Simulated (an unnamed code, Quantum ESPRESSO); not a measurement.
# Work-function anisotropy of Ir, part 4 of 6

Which face of Ir holds its electrons most tightly, and does packing explain the order?

Quantum ESPRESSO 7.5; plane-wave DFT, PBE, GBRV ultrasoft pseudopotentials; geometry and cross-check by the unnamed code with PAW datasets.

So far. Step 7 (Relaxation with the unnamed code of (100)): The relaxation lowers the energy by 16 meV an atom. Held were the atoms numbered 3; the forces quoted are those on the free ones. Step 11 (Electrostatic potential of (100)): On (100) the work function under LDA lies +0.36 eV from PBE's.

**12. Geometry from the unnamed code of (110)**

Level of this step: plane-wave DFT, PBE, unnamed-code PAW (unnamed code).

System of this step: Ir(110), 7 layers. The cell holds 7 atoms: 7 Ir. Its edges and angles: a = 3.840 Å, b = 2.715 Å, c = 24.146 Å, α = 90.0°, β = 90.0°, γ = 90.0°. It derives from Ir. Vacuum lies along c.

input.yaml

```yaml
crystal:
  lattice:
    - [3.84, 0.0, 0.0]
    - [0.0, 2.7152900398, 0.0]
    - [0.0, 0.0, 24.1458701193]
  atoms:
    - { symbol: Ir, position: [0.0, 0.0, 0.3313195988] }
    - { symbol: Ir, position: [0.5, 0.5, 0.3875463992] }
    - { symbol: Ir, position: [0.0, 0.0, 0.4437731996] }
    - { symbol: Ir, position: [0.5, 0.5, 0.5] }
    - { symbol: Ir, position: [0.0, 0.0, 0.5562268004] }
    - { symbol: Ir, position: [0.5, 0.5, 0.6124536008] }
    - { symbol: Ir, position: [0.0, 0.0, 0.6686804012] }
kpoints:
  mp_grid: { grid: [8, 12, 1] }
hamiltonian:
  xc: pbe
scf:
  occupations: { method: fermi_dirac, width: 0.1 }
  convergence: { dr2_threshold: 1.0e-08 }
efield:
  axis: 3
  dipole_correction: true
  ramp_position: 0.97
  ramp_width: 0.04
relax:
  f_tol: 0.01
  constraints: [{ sites: [2, 3, 4] }]
output:
  write_potential: true
  write_density: true
  volumetric_format: npy
```

Started as:

```console
dft run input.yaml --threads 4 --pin off --max-ram 8192MiB --backend cpu --events-out ev --progress --plain --runs-dir out
```

Numbers of over 12 decimals in the logs are rounded to 6 here.

Log:

```text
[...]
Crystal: 7 atoms, lattice volume = 251.762 Å³
Basis set: ecut = 420 eV, 4933 PW (Γ), exchange–correlation on 54×40×324 points (8 copies of the dense FFT grid, shifted against one another)
Bands: 72, of which v1, the nominal top of the filled ones, is band 60 counted from 1 (59 counted from 0)
Symmetry: 4 space group operations
k-points: 35 of 96
[...]
SCF iter   1: F=—  HF=-83543.379672 eV  |F-HF|=—  |Δ(HF+E_count)|=         —  Δρ=9.59e-3  dr2=1.71e0  ethr=1.77e-3  p=0.000 e·Å  D=1.78e-4 V/Å  ΔV_dip=-0.00 eV  dr2_dipole=1.17e-4  V_vac-E_F(+/−)=4.72/4.72 eV  ⟨swp⟩=7.4  Hψ=10508  notcnv=0  defer=18
[...]
SCF iter   9: F=-83543.343136 eV  HF=-83543.343136 eV  |F-HF|=1.29e-8  |Δ(HF+E_count)|=   5.50e-8  Δρ=1.14e-6  dr2=5.00e-9  ethr=8.40e-12  p=-0.000 e·Å  D=-4.73e-7 V/Å  ΔV_dip=0.00 eV  dr2_dipole=1.71e-11  V_vac-E_F(+/−)=5.02/5.02 eV  ⟨swp⟩=10.9  Hψ=18715  notcnv=0
SCF 1 converged in 9 iterations: F = -83543.343136 eV  dr2 = 5.00e-9
[...]
relax step   1: F+E_penalty+E_count = -83543.34313553 eV  Δ(F+E_penalty+E_count) = +0.000e0 eV  max|allowed force component| = 1.107e0 eV/Å  Δτ_max = 0.0000 Å  (9 SCF iters, accepted)
[...]
SCF iter  10: F=-83543.280028 eV  HF=-83543.280027 eV  |F-HF|=3.43e-9  |Δ(HF+E_count)|=   4.02e-8  Δρ=5.50e-7  dr2=2.17e-9  ethr=8.40e-12  p=0.000 e·Å  D=3.23e-7 V/Å  ΔV_dip=-0.00 eV  dr2_dipole=3.66e-12  V_vac-E_F(+/−)=4.92/4.92 eV  ⟨swp⟩=10.1  Hψ=17441  notcnv=0
SCF 2 converged in 10 iterations: F = -83543.280028 eV  dr2 = 2.17e-9
[...]
relax step   2: F+E_penalty+E_count = -83543.28002750 eV  Δ(F+E_penalty+E_count) = +6.311e-2 eV  max|allowed force component| = 1.913e0 eV/Å  Δτ_max = 0.1910 Å  (10 SCF iters, rejected (line search))
[...]
SCF iter   1: F=—  HF=-83543.542971 eV  |F-HF|=—  |Δ(HF+E_count)|=         —  Δρ=9.50e-3  dr2=1.03e0  ethr=7.84e-4  p=-0.000 e·Å  D=-5.13e-6 V/Å  ΔV_dip=0.00 eV  dr2_dipole=1.06e-7  V_vac-E_F(+/−)=4.97/4.97 eV  ⟨swp⟩=1.5  Hψ=8474  notcnv=0  defer=33
[...]
eigensolver tolerance schedule calibrated: the retry pair's looser diagonalisation under-reported the residual by θ = 0.09 (0.15/decade); ethr = c·dr2/N_el runs at the constant in force after the calibration composes with the one it found (an armed cap, an earlier calibration), c = 4.4e-2
[...]
SCF iter   2: F=—  HF=-83543.506744 eV  |F-HF|=—  |Δ(HF+E_count)|=   3.62e-2  Δρ=2.71e-3  dr2=3.30e-2  ethr=3.76e-4  p=-0.000 e·Å  D=-2.10e-4 V/Å  ΔV_dip=0.01 eV  dr2_dipole=7.40e-4  V_vac-E_F(+/−)=5.04/5.04 eV  ⟨swp⟩=2.2  Hψ=3952  notcnv=0  defer=33
[...]
SCF iter   9: F=-83543.500853 eV  HF=-83543.500853 eV  |F-HF|=1.64e-8  |Δ(HF+E_count)|=   8.45e-8  Δρ=1.05e-6  dr2=5.49e-9  ethr=3.67e-12  p=-0.000 e·Å  D=-2.48e-6 V/Å  ΔV_dip=0.00 eV  dr2_dipole=1.75e-11  V_vac-E_F(+/−)=4.97/4.97 eV  ⟨swp⟩=11.0  Hψ=18904  notcnv=0
SCF 3 converged in 9 iterations: F = -83543.500853 eV  dr2 = 5.49e-9
[...]
relax step   3: F+E_penalty+E_count = -83543.50085259 eV  Δ(F+E_penalty+E_count) = -1.577e-1 eV  max|allowed force component| = 3.063e-1 eV/Å  Δτ_max = 0.0870 Å  (9 SCF iters, accepted)
[...]
relax step   4: F+E_penalty+E_count = -83543.50791092 eV  Δ(F+E_penalty+E_count) = -7.058e-3 eV  max|allowed force component| = 2.362e-2 eV/Å  Δτ_max = 0.0221 Å  (8 SCF iters, accepted)
SCF iter   1: F=—  HF=-83543.508267 eV  |F-HF|=—  |Δ(HF+E_count)|=         —  Δρ=2.08e-4  dr2=3.67e-4  ethr=7.94e-6  p=-0.000 e·Å  D=-3.42e-6 V/Å  ΔV_dip=0.00 eV  dr2_dipole=1.02e-11  V_vac-E_F(+/−)=4.99/4.99 eV  ⟨swp⟩=2.1  Hψ=3890  notcnv=0  defer=33
[...]
SCF iter   7: F=-83543.507988 eV  HF=-83543.507988 eV  |F-HF|=2.76e-9  |Δ(HF+E_count)|=   9.91e-9  Δρ=2.97e-7  dr2=3.75e-10  ethr=8.40e-12  p=-0.000 e·Å  D=-3.36e-6 V/Å  ΔV_dip=0.00 eV  dr2_dipole=5.11e-11  V_vac-E_F(+/−)=4.99/4.99 eV  ⟨swp⟩=10.1  Hψ=17703  notcnv=0
SCF 5 converged in 7 iterations: F = -83543.507988 eV  dr2 = 3.75e-10
relax step   5: F+E_penalty+E_count = -83543.50798791 eV  Δ(F+E_penalty+E_count) = -7.698e-5 eV  max|allowed force component| = 1.489e-3 eV/Å  Δτ_max = 0.0025 Å  (7 SCF iters, accepted)
[...]
SCF converged after 7 iterations
Free energy (F): -83543.507988 eV
[...]
Internal energy: -83543.200575 eV  (E = F + TS)
E sigma→0 (E₀):  -83543.354282 eV
Entropy (-TS):   -0.307413 eV (-43.916 meV/atom)
Fermi energy:    7.089276 eV
Dipole field:    D = -0.000012 V/Å  (p = -0.000017 e·Å, saw-weighted, corrected)
Work function:   Φ+ = 4.9887 eV   Φ− = 4.9884 eV
[...]
--- Forces (eV/Å), atoms counted from 1 ---
  atom   1  Ir     0.00000000     0.00000000     0.00092618
  atom   2  Ir     0.00000000     0.00000000    -0.00148885
  atom   3  Ir     0.00000000     0.00000000     0.34635585
  atom   4  Ir     0.00000000     0.00000000    -0.00000026
  atom   5  Ir     0.00000000     0.00000000    -0.34635287
  atom   6  Ir     0.00000000     0.00000000     0.00148896
  atom   7  Ir     0.00000000     0.00000000    -0.00092803
  max |Σ_I F_I| component: 9.77e-7 eV/Å
--- Band table (eV; the first three rows and the last of 35) ---
  k-point 0: bands = [... 56 lower, 5.9295, 6.0848, 6.2583, 6.5634, 7.0356, 7.4662, 7.4734, 7.6443, ... 8 higher]
  k-point 1: bands = [... 56 lower, 6.0353, 6.3197, 6.3847, 6.5835, 7.0462, 7.1574, 7.5499, 7.6565, ... 8 higher]
  k-point 2: bands = [... 56 lower, 6.1424, 6.4696, 6.5375, 6.5396, 7.1128, 7.1828, 7.1956, 7.2627, ... 8 higher]
  k-point 34: bands = [... 56 lower, 7.7372, 7.8952, 7.9233, 7.9500, 7.9913, 8.0912, 8.1707, 8.1722, ... 8 higher]
--- Relaxed structure (5 steps of the walk, 4 accepted, 0 SCFs on fresh bases) ---
  F+E_penalty+E_count = -83543.50798791 eV   max|allowed force component| = 1.489e-3 eV/Å
  atoms:
    - { symbol: Ir, position: [0.0, 0.0, 0.333906] }
    - { symbol: Ir, position: [0.5, 0.500000, 0.383731] }
    - { symbol: Ir, position: [0.0, 0.0, 0.443773] }
    - { symbol: Ir, position: [0.5, 0.500000, 0.500000] }
    - { symbol: Ir, position: [0.0, 0.0, 0.556227] }
    - { symbol: Ir, position: [0.5, 0.500000, 0.616269] }
    - { symbol: Ir, position: [0.0, 0.0, 0.666094] }
```

Wall time 85 s (4 threads of Arm Neoverse V1, shared host); peak memory 0.88 GiB; 5.6 min of CPU time.

Step by step:

```tsv
step	energy less that of the first step (eV)	largest force component (eV/Å)
1	0.0000	1.1074
2	0.0631	1.9129
3	-0.1577	0.3063
4	-0.1648	0.0236
5	-0.1649	0.0015
```

Relaxation step 2 was tried and not accepted.

The atoms that moved most (Å):

```tsv
atom	dx	dy	dz	length
Ir6	0.000	0.000	0.092	0.092
Ir2	0.000	0.000	-0.092	0.092
Ir1	0.000	0.000	0.062	0.062
Ir7	0.000	0.000	-0.062	0.062
```

The relaxation lowers the energy by 24 meV an atom. Held were the atoms numbered 3, 4 and 5; the forces quoted are those on the free ones.

Read from the output:

| Quantity | Value |
| --- | --- |
| free energy | -83543.5080 eV |
| energy at zero smearing | -83543.3543 eV |
| smearing term TS | 0.3074 eV |
| Fermi energy | 7.089 eV |
| symmetry operations | 4 |
| work function of the upper face | 4.989 eV |
| work function of the lower face | 4.988 eV |
| dipole along the normal | -1.66e-5 e·Å |

(Part 4 of 6 ends here.)

[Logs are printed without paths, hosts, clocks, repeated set-up lines and the standing remarks that a program may print on its own settings, such as how far it seeks lower states.]

[Hosts, paths, dates, database ids (printed as entryN), source tags and the programs' standing remarks are cut or masked in the printed files.]

[Maps of the electrostatic potential energy from the unnamed code leave out the sawtooth potential of an applied field or a dipole correction, so their vacuum need not be flat; planar profiles and work functions include it.]
